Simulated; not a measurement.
## PtSe2/PtSe2 (1T bilayer): band edges against the vacuum level

Aim: where the band edges of PtSe2/PtSe2 (1T bilayer) lie below the vacuum, level by level.

Calculated with an electronic-structure code; density functionals and G0W0, plane waves, PAW, Coulomb interaction cut off across the vacuum.

## (1) Set-up

The cell holds 6 atoms: 2 Pt and 4 Se. Its edges and angles: a = 3.722 Å, b = 3.722 Å, c = 39.000 Å, α = 90.0°, β = 90.0°, γ = 120.0°. It derives from Pt1Se2. Regions: layer 1 (PtSe2), 3 atoms (1 Pt and 2 Se); layer 2 (PtSe2), 3 atoms (1 Pt and 2 Se). Vacuum lies along c.

The structure was relaxed with PBE-D3(BJ). In the band run's own cell and settings the largest force is 0.11 eV/Å. The runs that relaxed it are not among those shown. Spin-orbit coupling is left out unless a step names it. The Coulomb interaction is cut off across the vacuum.

## (2) PBE, 6×6×1 mesh

The cheap functional maps the bands first; the places of the edges decide which points the dearer methods must see.

This step: DFT, PBE, plane waves, PAW; PAW set soft_1.

The input, input.yaml:

```yaml
crystal:
  lattice:
    - [3.7216582853, 0.0, 0.0]
    - [-1.8608291427, 3.2230506193, 0.0]
    - [0.0, 0.0, 39.0]
  atoms:
    - { symbol: Pt, position: [0.0, 0.0, 0.4328692957] }
    - { symbol: Se, position: [0.3333333333, 0.6666666667, 0.4662805225] }
    - { symbol: Se, position: [0.6666666667, 0.3333333333, 0.3989890657] }
    - { symbol: Pt, position: [0.3333333333, 0.6666666667, 0.5671446757] }
    - { symbol: Se, position: [0.0, 0.0, 0.6010109343] }
    - { symbol: Se, position: [0.6666666667, 0.3333333333, 0.5335265406] }
  periodic: [true, true, false]
kpoints:
  mp_grid: { grid: [6, 6, 1] }
  band_path:
    path:
      - [0, 0, 0]
      - [0.5, 0, 0]
      - [0.3333333333333, 0.3333333333333, 0]
      - [0, 0, 0]
    npoints: 10
hamiltonian:
  xc: pbe
  pseudopotentials: { kind: paw, paw: { folder: soft_1 } }
scf:
  occupations: { method: fermi_dirac, width: 0.02 }
  n_extra_bands: 6
output:
  eigenvalues: true
  forces: true
  stress: true
  write_density: true
  write_potential: true
  elf: true
  volumetric_format: npy
```

Command:

```
> dft run input.yaml --threads 3 --pin off --max-ram 92160MiB --backend cuda --events-out ev --progress --plain --runs-dir out --devices 1 --max-vram 13GiB
```

Numbers of over 12 decimals in the logs are rounded to 6 here.

Log:

```text
scf.n_extra_bands = 6 over 50 filled bands (N_el = 100.0): the run solves 56 bands
GPUs: using 1 of 1 available (devices: 1).
Engine: dft, x86_64-unknown-linux-gnu
Pseudopotentials: kind: paw
Pseudopotential: Pt, paw, valence charge 18, recommended cutoff 420 eV (normal), soft_1/Pt.paw
Pseudopotential: Se, paw, valence charge 16, recommended cutoff 420 eV (normal), soft_1/Se.paw
Functional definition: PBE
  parameter kappa = 0.804
  parameter beta = 0.066725
  exchange = pbe_x(kappa = kappa, mu = beta*pi^2/3)
  correlation = pbe_c(beta = beta)
device memory: the entry about to start is reckoned to put 6.0 GiB on a device that reports 57.1 GiB free (of which the cap on the GPU budget leaves the run 13.0 GiB)
GPU FFT provider: cuFFT
GPU libraries: cuBLAS 13.8.2, cuFFT 12.4.0, cuSOLVER 12.3.4
Crystal: 6 atoms, lattice volume = 467.809 Å³
Basis set: ecut = 420 eV, 9215 PW (Γ), exchange–correlation on 50×50×540 points (8 copies of the dense FFT grid, shifted against one another)
Bands: 56, of which v1, the nominal top of the filled ones, is band 50 counted from 1 (49 counted from 0)
Symmetry: 6 space group operations
Space group: P3m1 (ITA 156), of the structure as read, at distance tolerance 7.8e-5 Å
k-points: 7 of 36 (time reversal used)
Non-local potential: Pt, projectors of the file, l = 0: 3, l = 1: 2, l = 2: 2, l = 3: 1
Non-local potential: Se, projectors of the file, l = 0: 2, l = 1: 2, l = 2: 3, l = 3: 1
PAW form: soft (Blöchl's): semilocal exchange-correlation on the pseudo side does not see the compensation charge
PAW one-centre angular grid: Pt, 590 points (default); XC on 64 Gauss nodes
PAW one-centre angular grid: Se, 590 points (default); XC on 64 Gauss nodes
Initial density: superposition of atomic densities (neutral atoms: chi_scale 0, normalization atom)
Initial wavefunctions: pseudopotential atomic-orbital guess
GPU buffer pool allocated for 168750 grid points (all kernels)
GPU transforms: local potential and band sums: pruned to the plane-wave sphere, on 25×25×270
Functional: x = pbe(κ = 0.804, μ = 0.219515), c = pbe(β = 0.066725)
SCF iter   1: F=—  HF=-46929.630638 eV  |F-HF|=—  |Δ(HF+E_count)|=         —  Δρ=4.12e-2  dr2=8.74e0  ethr=3.10e-3  ⟨swp⟩=12.7  Hψ=2002  notcnv=0
preconditioner: auto → Resta (q_TF=auto, 2.110 Å⁻¹)  ε∞=3.0  [insulator: Δε(μ)=1.244 eV  Ē_g=8.037 eV  σ=0.020 eV  W_gap=1.00  n_scr=92 (ndim 8)  ℏωp=11.4 eV  f_vac=0.711  D(μ)=0.00/eV (n_scr^D=0)  ε∞_Penn≈3.0  vacuum switching on, ρ_ref=4.7e-3 e/Å³]
SCF iter   2: F=—  HF=-46928.710776 eV  |F-HF|=—  |Δ(HF+E_count)|=   9.20e-1  Δρ=2.02e-2  dr2=3.58e0  ethr=3.10e-3  ⟨swp⟩=4.0  Hψ=1014  notcnv=0  defer=14
SCF iter   3: F=—  HF=-46928.107085 eV  |F-HF|=—  |Δ(HF+E_count)|=   6.04e-1  Δρ=9.20e-3  dr2=2.85e-1  ethr=3.10e-3  ⟨swp⟩=3.0  Hψ=698  notcnv=0  defer=11
SCF iter   4: F=—  HF=-46928.125032 eV  |F-HF|=—  |Δ(HF+E_count)|=   1.79e-2  Δρ=4.93e-3  dr2=1.18e0  ethr=2.85e-4  ⟨swp⟩=5.1  Hψ=901  notcnv=0  defer=10
SCF iter   5: F=—  HF=-46928.069583 eV  |F-HF|=—  |Δ(HF+E_count)|=   5.54e-2  Δρ=1.23e-3  dr2=5.97e-2  ethr=2.85e-4  ⟨swp⟩=4.1  Hψ=677  notcnv=0  defer=10
SCF iter   6: F=—  HF=-46928.063347 eV  |F-HF|=—  |Δ(HF+E_count)|=   6.24e-3  Δρ=5.34e-4  dr2=4.68e-3  ethr=5.97e-5  ⟨swp⟩=4.0  Hψ=673  notcnv=0  defer=10
SCF iter   7: F=—  HF=-46928.063646 eV  |F-HF|=—  |Δ(HF+E_count)|=   3.00e-4  Δρ=2.50e-4  dr2=4.23e-4  ethr=4.68e-6  ⟨swp⟩=2.9  Hψ=597  notcnv=0  defer=10
SCF iter   8: F=—  HF=-46928.063946 eV  |F-HF|=—  |Δ(HF+E_count)|=   3.00e-4  Δρ=9.77e-5  dr2=9.89e-5  ethr=4.23e-7  ⟨swp⟩=3.0  Hψ=702  notcnv=0  defer=10
SCF iter   9: F=—  HF=-46928.064123 eV  |F-HF|=—  |Δ(HF+E_count)|=   1.77e-4  Δρ=4.87e-5  dr2=2.00e-5  ethr=9.89e-8  ⟨swp⟩=3.0  Hψ=648  notcnv=0  defer=10
SCF iter  10: F=—  HF=-46928.064125 eV  |F-HF|=—  |Δ(HF+E_count)|=   1.70e-6  Δρ=1.44e-5  dr2=7.97e-7  ethr=2.00e-8  ⟨swp⟩=3.0  Hψ=684  notcnv=0  defer=10
SCF iter  11: F=—  HF=-46928.064126 eV  |F-HF|=—  |Δ(HF+E_count)|=   1.28e-6  Δρ=4.98e-6  dr2=1.82e-7  ethr=7.97e-10  ⟨swp⟩=4.1  Hψ=934  notcnv=0  defer=10
SCF iter  12: F=-46928.064126 eV  HF=-46928.064126 eV  |F-HF|=4.63e-8  |Δ(HF+E_count)|=   1.63e-7  Δρ=1.43e-6  dr2=1.45e-8  ethr=1.00e-10  ⟨swp⟩=25.1  Hψ=3886  notcnv=0
SCF 1 converged in 12 iterations: F = -46928.064126 eV  dr2 = 1.45e-8
  Residual-converged pass: ⟨swp⟩=1.0  Hψ=420  notcnv=0  max |occ|·‖R‖ = 7.0e-9 eV (tolerance 1.0e-8 eV)  dr2=1.45e-8  dr2_onsite=1.09e-9  max |Δocc| = 3.7e-20
[...]
device memory: the entry about to start is reckoned to put 4.3 GiB on a device that reports 52.3 GiB free (of which the cap on the GPU budget leaves the run 13.0 GiB)
NSCF: frozen V_eff on 31 k-points
WARN: The input density's exchange-correlation potential varies sharply where the density is thin. Do not read a vacuum level from v_tot or v_xc, or from such a field of the output density. On a cell that repeats whose density bears no net charge and no dipole along the vacuum's axis use v_es (v_loc + v_h of the components); under efield.dipole_correction with no amplitude use v_es + v_field, which holds any external [...]
SCF converged after 12 iterations
Free energy (F): -46928.064126 eV
Harris-Foulkes:  -46928.064126 eV  (|F-HF|=4.63e-8)
Internal energy: -46928.064126 eV  (E = F + TS)
E sigma→0 (E₀):  -46928.064126 eV
Fermi energy:    -4.722077 eV
--- Per-component energies (eV) ---
  E_band       = -3699.984631
  E_kinetic    = 1633.910723
  E_local      = -501782.734760  (includes V_loc(G=0)·N_el)
  E_nonlocal   = -1008.708071
  E_hartree    = 249875.906470
  E_xc         = -804.893510
  E_vxc        = -904.087383  (∫ρ·V_xc dr)
  E_paw        = -27489.006006  (= ΣΔE_a)
  E_vpaw       = -1390.156456  (= ΣTr[D̂ρ^β])
  E_aug_tail   = 0.000796  (compensation charges beyond the density's cutoff)
  E_ewald      = 232647.460231
  E_smearing   = -0.000000  (= −TS)
  E_closure    = -0.000000  (closes the sum)
  Σ components = -46928.064126   (vs F -46928.064126, Δ=0.00e0)
--- Forces (eV/Å), atoms counted from 1 ---
  atom   1  Pt     0.00000000     0.00000000    -0.10023155
  atom   2  Se     0.00000000    -0.00000000    -0.04931036
  atom   3  Se    -0.00000000     0.00000000    -0.10761615
  atom   4  Pt     0.00000000     0.00000000     0.09679944
  atom   5  Se    -0.00000000    -0.00000000     0.10746252
  atom   6  Se     0.00000000    -0.00000000     0.05290072
  max |Σ_I F_I| component: 4.61e-6 eV/Å
--- 2D stress c σ (N/m, compression-positive) ---
        3.068735       0.000000       0.000000
        0.000000       3.068735       0.000000
        0.000000       0.000000       0.000000
  P = ½ c Tr σ = 3.0687 N/m
--- Band table (eV; the first three rows and the last of 7) ---
  k-point 0: bands = [... 46 lower, -5.8950, -5.6517, -5.6517, -5.2797, -2.9349, -2.9349, -2.6362, -2.6362, ... 2 higher]
  k-point 1: bands = [... 46 lower, -5.9735, -5.8551, -5.6986, -5.1621, -4.0505, -3.7270, -3.2916, -2.8990, ... 2 higher]
  k-point 2: bands = [... 46 lower, -6.7250, -6.4756, -6.4536, -6.0531, -4.1712, -3.4055, -3.3977, -2.8894, ... 2 higher]
  k-point 6: bands = [... 46 lower, -6.9147, -6.7126, -6.5368, -6.5258, -4.3036, -3.9984, -3.8890, -3.3532, ... 2 higher]
```

Elapsed: 12 s, on 1 × NVIDIA H100 80GB HBM3 (shared by 6 runs) with 3 threads of AMD EPYC 7R13 (Zen 3), shared host; peak memory 1.1 GiB.

In the SCF lines HF is the Harris–Foulkes energy and dr2 the Hartree energy of the density residual, in eV; the loop may stop once dr2 is under the threshold and the program's other checks hold. Hψ counts applications of the Hamiltonian.

This step gave:

```
filled bands                    : 50
gap                             : 0.4395 eV
valence top at                  : k = (0.067, 0.067, 0.000)
conduction bottom at            : k = (0.250, 0.000, 0.000)
least direct gap                : 1.076 eV
cell height                     : 39.00 Å
thickness between outer atoms   : 7.879 Å
ionisation potential (top face) : 4.900 eV
electron affinity (top face)    : 4.461 eV
```

The gap is indirect, with the least direct gap 0.64 eV higher.

Table of planar mean of the electrostatic potential energy by height above the sheet's middle:

| height above the sheet's middle (Å) | planar mean of the electrostatic potential energy (eV) |
| --- | --- |
| -10.5 | 0.0482 |
| -10.0 | 0.0482 |
| -9.5 | 0.0481 |
| -9.0 | 0.0481 |
| -8.5 | 0.0481 |
| -8.0 | 0.0477 |
| -7.5 | 0.0462 |
| -7.0 | 0.0410 |
| -6.5 | 0.0208 |
| -6.0 | -0.0638 |
| -5.5 | -0.407 |
| -5.0 | -1.94 |
| -4.5 | -6.24 |
| -4.0 | -7.11 |
| -3.5 | -10.3 |
| -3.0 | -15.8 |
| -2.5 | -17.4 |
| -2.0 | -13.9 |
| -1.5 | -8.25 |
| -1.0 | -7.07 |
| -0.5 | -4.28 |
| 0.0 | -1.86 |
| 0.5 | -4.42 |
| 1.0 | -7.16 |
| 1.5 | -8.34 |
| 2.0 | -13.9 |
| 2.5 | -17.4 |
| 3.0 | -15.9 |
| 3.5 | -10.4 |
| 4.0 | -7.20 |
| 4.5 | -6.33 |
| 5.0 | -2.03 |
| 5.5 | -0.502 |
| 6.0 | -0.160 |
| 6.5 | -0.0753 |
| 7.0 | -0.0553 |
| 7.5 | -0.0501 |
| 8.0 | -0.0486 |
| 8.5 | -0.0483 |
| 9.0 | -0.0482 |
| 9.5 | -0.0482 |
| 10.0 | -0.0482 |
| 10.5 | -0.0482 |

## (3) HSE06, 6×6×1 mesh

The screened hybrid is the usual rung above semilocal functionals: a quarter of exact exchange, cut off beyond a few ångström.

This step: DFT, HSE06, plane waves, PAW; PAW set soft_1.

input.yaml: that of step 2 with these lines changed.

```diff
@@ -17,12 +17,14 @@
     path:
-      - [0, 0, 0]
-      - [0.5, 0, 0]
-      - [0.3333333333333, 0.3333333333333, 0]
-      - [0, 0, 0]
-    npoints: 10
+      - [0.0, 0.0, 0.0]
+      - [0.5, 0.0, 0.0]
+      - [0.3333333333, 0.3333333333, 0.0]
+      - [0.0666666667, 0.0666666667, 0.0]
+      - [0.25, 0.0, 0.0]
+      - [0.2, 0.0, 0.0]
+    npoints: 1
 hamiltonian:
-  xc: pbe
+  xc: hse06
   pseudopotentials: { kind: paw, paw: { folder: soft_1 } }
 scf:
-  occupations: { method: fermi_dirac, width: 0.02 }
+  occupations: { method: fixed }
   n_extra_bands: 6
@@ -30,7 +32 @@
   eigenvalues: true
-  forces: true
-  stress: true
-  write_density: true
-  write_potential: true
-  elf: true
-  volumetric_format: npy
```

Log:

```text
[...]
GPUs: using 1 of 1 available (devices: 1).
[...]
davidson cushion auto → on  (no smearing: the cushion is to keep the highest requested band from converging to the state above it; pin scf.eigensolver.cushion to override)
[...]
GPU FFT provider: cuFFT
GPU libraries: cuBLAS 13.8.2, cuFFT 12.4.0, cuSOLVER 12.3.4
Crystal: 6 atoms, lattice volume = 467.809 Å³
Basis set: ecut = 420 eV, 9215 PW (Γ)
Bands: 56, of which v1, the nominal top of the filled ones, is band 50 counted from 1 (49 counted from 0)
[... 1 set-up line left out ...]
[...]
k-points: 7 of 36 (time reversal used)
[...]
GPU buffer pool allocated for 168750 grid points (all kernels)
[...]
iter 1 solved again at ethr=8.69e-3 eV; its pass at ethr=1.00e-1 eV (dr2=8.69e0 eV) is discarded
[...]
NSCF: frozen V_eff on 6 k-points
hybrid SCF converged: 2 outer / 17 inner (+11 warm-up), last move |dexx| = 7.83e-6 eV, tail = 2.91e-7 eV
Stability not checked: this state was not tested for a lower state beside it, because the functional holds exact exchange (a hybrid, or Hartree-Fock), whose exchange loop this test does not read (fock_operator; see scf.lower_state_search)
Free energy (F): -46938.353709 eV
Frozen-core exchange: fock
[...]
Internal energy: -46938.353709 eV  (E = F + TS)
E sigma→0 (E₀):  -46938.353709 eV
Fermi energy:    -5.585124 eV
[...]
--- Band table (eV; the first three rows and the last of 7) ---
  k-point 0: bands = [... 46 lower, -6.3706, -6.0978, -6.0978, -5.6133, -2.7849, -2.7849, -2.4397, -2.4397, ... 2 higher]
  k-point 1: bands = [... 46 lower, -6.5524, -6.4381, -6.2381, -5.5851, -3.9805, -3.6228, -3.1355, -2.6901, ... 2 higher]
  k-point 2: bands = [... 46 lower, -7.4672, -7.1443, -7.0986, -6.6647, -4.0682, -3.2355, -3.2333, -2.6564, ... 2 higher]
  k-point 6: bands = [... 46 lower, -7.9138, -7.6677, -7.4201, -7.4007, -4.1846, -3.8578, -3.7131, -3.1380, ... 2 higher]
  the weakly bound empty levels are not read free of the cell's end (exact_exchange)
```

It took 52 s on 1 × NVIDIA H100 80GB HBM3 (shared by 6 runs) with 3 threads; peak memory 2 GiB.

Numbers from this step:

* gap: 0.9097 eV
* valence top at: k = (0.067, 0.067, 0.000)
* conduction bottom at: k = (0.250, 0.000, 0.000)
* least direct gap: 1.591 eV
* cell height: 39.00 Å
* thickness between outer atoms: 7.879 Å
* ionisation potential (top face): 5.280 eV
* electron affinity (top face): 4.370 eV
* exact-exchange fraction: 0.25

The gap stands +0.47 eV against PBE.

## (4) G0W0@PBE, 360 bands, 6×6×1 mesh

G0W0 replaces the xc potential by the self-energy, built once from these orbitals. Only a window of levels is corrected, while the sums run over the empty bands that the input names. This step takes PAW set soft_1 files.

This step: G0W0 on PBE, plane waves, PAW; PAW set soft_1.

input.yaml: that of step 3 with these lines changed.

```diff
@@ -15,13 +15,4 @@
   mp_grid: { grid: [6, 6, 1] }
-  band_path:
-    path:
-      - [0.0, 0.0, 0.0]
-      - [0.5, 0.0, 0.0]
-      - [0.3333333333, 0.3333333333, 0.0]
-      - [0.0666666667, 0.0666666667, 0.0]
-      - [0.25, 0.0, 0.0]
-      - [0.2, 0.0, 0.0]
-    npoints: 1
 hamiltonian:
-  xc: hse06
+  xc: pbe
   pseudopotentials: { kind: paw, paw: { folder: soft_1 } }
@@ -29,4 +20,7 @@
   occupations: { method: fixed }
-  n_extra_bands: 6
-output:
-  eigenvalues: true
+gw:
+  n_empty_bands: 310
+  ecut_chi: 44
+  qp_bands: [v2, c2]
+  qp_kpoints: band_edges
+  screening: { model: contour_deformation }
```

Log:

```text
GPUs: using 1 of 1 available (devices: 1).
[...]
GPU FFT provider: cuFFT
GPU libraries: cuBLAS 13.8.2, cuFFT 12.4.0, cuSOLVER 12.3.4
Crystal: 6 atoms, lattice volume = 467.809 Å³
Basis set: ecut = 420 eV, 9215 PW (Γ)
Bands: 60, of which v1, the nominal top of the filled ones, is band 50 counted from 1 (49 counted from 0)
[... 1 set-up line left out ...]
[...]
k-points: 7 of 36 (time reversal used)
[...]
1    52     -3.7269   -16.0614    -2.4152   -19.0815  0.7217    -3.1038    -3.1221  root
[...]
6    49     -6.5366   -24.5284     3.4569   -21.0776  0.7002    -6.5305    -6.5305  root
     6    50     -6.5257   -24.5993     3.5064   -21.0932  0.6955    -6.5253    -6.5253  root
     6    51     -4.3035   -16.6275    -2.5251   -19.7800  0.7228    -3.6582    -3.6762  root
     6    52     -3.9984   -15.9040    -2.7634   -19.2805  0.7167    -3.3642    -3.3852  root
[key lines of the parts left out:]
SCF converged after 14 iterations
Free energy (F): -46928.064135 eV
Fermi energy:    -5.162025 eV
```

Elapsed: 55 s, on 1 × NVIDIA H100 80GB HBM3 (shared by 6 runs) with 3 threads; peak memory 1.7 GiB; 84 s of CPU time.

Numbers from this step:

```
bands summed                                 : 360
plane waves in the screening matrix          : 283
G0W0 gap on the mesh                         : 1.356 eV
k of the valence top                         : 0, 0.1667, 0
k of the conduction bottom                   : 0.3333, 0.3333, 0
starting gap on the mesh                     : 0.8585 eV
least direct G0W0 gap on the computed points : 1.566 eV
```

The gap on the mesh goes from 0.86 eV to 1.36 eV, a correction of +0.50 eV. Between the two edge states, bare exchange in place of the xc potential would open the gap by 4.48 eV, and correlation takes back 3.98 eV. The start differs from the 0.44 eV found before because this mesh misses an edge.

## (5) G0W0@PBE, 810 bands, 6×6×1 mesh

Another rung: the empty bands reach about as high as the screening cutoff, so the two stay in balance.

input.yaml: that of step 4 with these lines changed.

```diff
@@ -20,5 +20,6 @@
   occupations: { method: fixed }
+  convergence: { dr2_threshold: 1.0e-10 }
 gw:
-  n_empty_bands: 310
-  ecut_chi: 44
+  n_empty_bands: 760
+  ecut_chi: 80.0
   qp_bands: [v2, c2]
```

Log:

```text
GPUs: using 1 of 1 available (devices: 1).
[...]
GPU FFT provider: cuFFT
GPU libraries: cuBLAS 13.8.2, cuFFT 12.4.0, cuSOLVER 12.3.4
Crystal: 6 atoms, lattice volume = 467.809 Å³
Basis set: ecut = 420 eV, 9215 PW (Γ)
Bands: 60, of which v1, the nominal top of the filled ones, is band 50 counted from 1 (49 counted from 0)
[... 1 set-up line left out ...]
[...]
k-points: 7 of 36 (time reversal used)
[...]
1    52     -3.7269   -16.0614    -2.6794   -19.0815  0.7166    -3.3804    -3.3863  root
[...]
6    49     -6.5366   -24.5284     3.2009   -21.0776  0.6948    -6.7898    -6.7866  root
     6    50     -6.5257   -24.5993     3.2518   -21.0932  0.6905    -6.7830    -6.7799  root
     6    51     -4.3035   -16.6276    -2.7703   -19.7800  0.7182    -3.9158    -3.9214  root
     6    52     -3.9983   -15.9040    -3.0133   -19.2805  0.7118    -3.6292    -3.6352  root
[key lines of the parts left out:]
SCF converged after 17 iterations
Free energy (F): -46928.064135 eV
Fermi energy:    -5.162022 eV
```

Elapsed: 65 s, on 1 × NVIDIA H100 80GB HBM3 (shared by 6 runs) with 3 threads; peak memory 2.8 GiB.

This step gave:

```yaml
bands_summed: 810
plane_waves_in_the_screening_matrix: 771
g0w0_gap_on_the_mesh: 1.418 eV
k_of_the_valence_top: 0, 0.1667, 0
k_of_the_conduction_bottom: 0.3333, 0.3333, 0
starting_gap_on_the_mesh: 0.8585 eV
least_direct_g0w0_gap_on_the_computed_points: 1.618 eV
```

Against the run with 6×6×1 mesh, 310 empty bands, screening to 44 eV, PAW set soft_1 files, the gap moves by +0.06 eV.

## (6) Edges on one scale

Energies in eV below the vacuum level of the top face. Times are wall times on 1 × NVIDIA H100 80GB HBM3 (shared by 6 runs) with 3 threads of AMD EPYC 7R13 (Zen 3), shared host, good to a factor of about two.

| level | mesh | ionisation potential | electron affinity | difference | time |
| --- | --- | --- | --- | --- | --- |
| PBE | 6×6×1 | 4.90 | 4.46 | 0.44 | 12 s |
| HSE06 | 6×6×1 | 5.28 | 4.37 | 0.91 | 52 s |
| G0W0@PBE, 360 bands | 6×6×1 | 4.98 | 3.63 | 1.36 | 55 s |
| G0W0@PBE, 810 bands | 6×6×1 | 5.29 | 3.87 | 1.42 | 65 s |

## (7) What came out

```json
{
  "PBE": "IP 4.90 eV, EA 4.46 eV",
  "HSE06": "IP 5.28 eV, EA 4.37 eV",
  "G0W0@PBE, 810 bands (short of the band limit)": "IP 5.29 eV, EA 3.87 eV",
  "estimated G0W0 limit": "IP 5.54 eV, EA 4.07 eV",
  "known limits": "not at the basis limit; coarse mesh for a sheet; no spin polarisation; d states lean on the start; no spin-orbit coupling"
}
```

In words: From 360 to 810 bands the ionisation potential grows by +0.31 eV while the gap changes by +0.06 eV. A line in one over the bands estimates limits of 5.54 eV and 4.07 eV. The sheet has a dipole: the vacuum levels of its two faces differ (by 0.10 eV in one of the runs), so the bottom face's values shift. The 6×6×1 mesh misses a band edge: over a band path and the mesh of a run apart the PBE gap is 0.44 eV, so the G0W0 gap over the zone may lie about 0.42 eV below its value on the mesh. Absolute G0W0 levels, the valence edge above all, usually converge more slowly with bands than the gap, and all values hold for this one mesh. The mesh in the plane is coarse for a sheet; gap and any exciton binding can still move on denser ones. The runs have no spin polarisation. For a closed low-spin shell that is the natural state; where a d or f shell is open it is a constraint, and the gap is then not the crystal's own. With d states at the gap, one-shot GW leans hard on its start. The many-body steps are scalar-relativistic: spin-orbit coupling is not in them.

[Paths, hosts, dates, memory and timing lines, banners, echoed tables and standing remarks are left out of the program output.]

[Logs are printed without paths, hosts, clocks, repeated set-up lines and the standing remarks that a program may print on its own settings, such as how far it seeks lower states.]

[Runs of the session that timed out or met a known fault of the program may be left out.]

[Cells called generated may have been cut or substituted from an entry of the Crystallography Open Database or the Materials Project.]

[Hosts, paths, dates, database ids (printed as entryN), source tags and the programs' standing remarks are cut or masked in the printed files.]
